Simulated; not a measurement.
System: SnS2/SnS2 (1T multilayer).

The cell holds 6 atoms: 2 Sn and 4 S. Cell: a = 3.669 Å, b = 3.669 Å, c = 40.700 Å, α = 90.0°, β = 90.0°, γ = 120.0°. Regions: layer 1 (SnS2), 3 atoms (1 Sn and 2 S); layer 2 (SnS2), 3 atoms (1 Sn and 2 S). Vacuum lies along c.

```xyz
6
Lattice="3.6694 0.0000 0.0000 -1.8347 3.1778 0.0000 0.0000 0.0000 40.7000" Properties=species:S:1:pos:R:3
Sn    0.0000    0.0000   17.4479
S     0.0000    2.1186   18.9268
S     1.8347    1.0593   15.9667
Sn    0.0000    0.0000   23.2521
S     0.0000    2.1186   24.7333
S     1.8347    1.0593   21.7732
```

The structure was relaxed with PBE-D3(BJ). At the settings of the band run the largest force is still 0.09 eV/Å. The runs that relaxed it are not among those shown.

Gaps computed with an electronic-structure code without a self-energy: PBE 1.52 eV, PBE+SOC 1.52 eV and HSE06 2.34 eV.

Q: Estimate the G0W0@PBE gap with 6×6×1 mesh, 631 empty bands, screening to 70 eV, PAW set soft_1 files.

About 2.53 eV: on its mesh the run moves the gap from 1.52 eV by +1.01 eV. Among the scalar-relativistic levels given, HSE06 is nearest (−0.19 eV). Bands and cutoff are finite, so the gap is not at the basis limit. The miss can reach some tenths of an eV and take either sign; the mesh is an error of its own. The mesh in the plane is coarse for a sheet; gap and any exciton binding can still move on denser ones. The many-body steps are scalar-relativistic: spin-orbit coupling is not in them.

Wall times in the study that this comes from, which may hold more runs than are used here (SnS2, 6 atoms, k-mesh 6×6×1, cutoff 420 eV), all on 1 × NVIDIA H100 80GB HBM3 (shared by up to 6 runs) with 3 threads of AMD EPYC 7R13 (Zen 3), shared host:

| run | level | empty bands | screening cutoff | frequencies | wall time |
| --- | --- | --- | --- | --- | --- |
| SCF and bands | PBE | – | – | – | 9 s |
| G0W0 | PBE | 631 | 70 eV | contour deformation | 62 s |
| SCF and bands | HSE06 | – | – | – | 33 s |
| SCF and bands | PBE, spin-orbit | – | – | – | 13 s |

[Paths, hosts, dates, memory and timing lines, banners, echoed tables and standing remarks are left out of the program output.]

[Logs are printed without paths, hosts, clocks, repeated set-up lines and the standing remarks that a program may print on its own settings, such as how far it seeks lower states.]

[Runs of the session that timed out or met a known fault of the program may be left out.]

[Cells called generated may have been cut or substituted from an entry of the Crystallography Open Database or the Materials Project.]

[Hosts, paths, dates, database ids (printed as entryN), source tags and the programs' standing remarks are cut or masked in the printed files.]
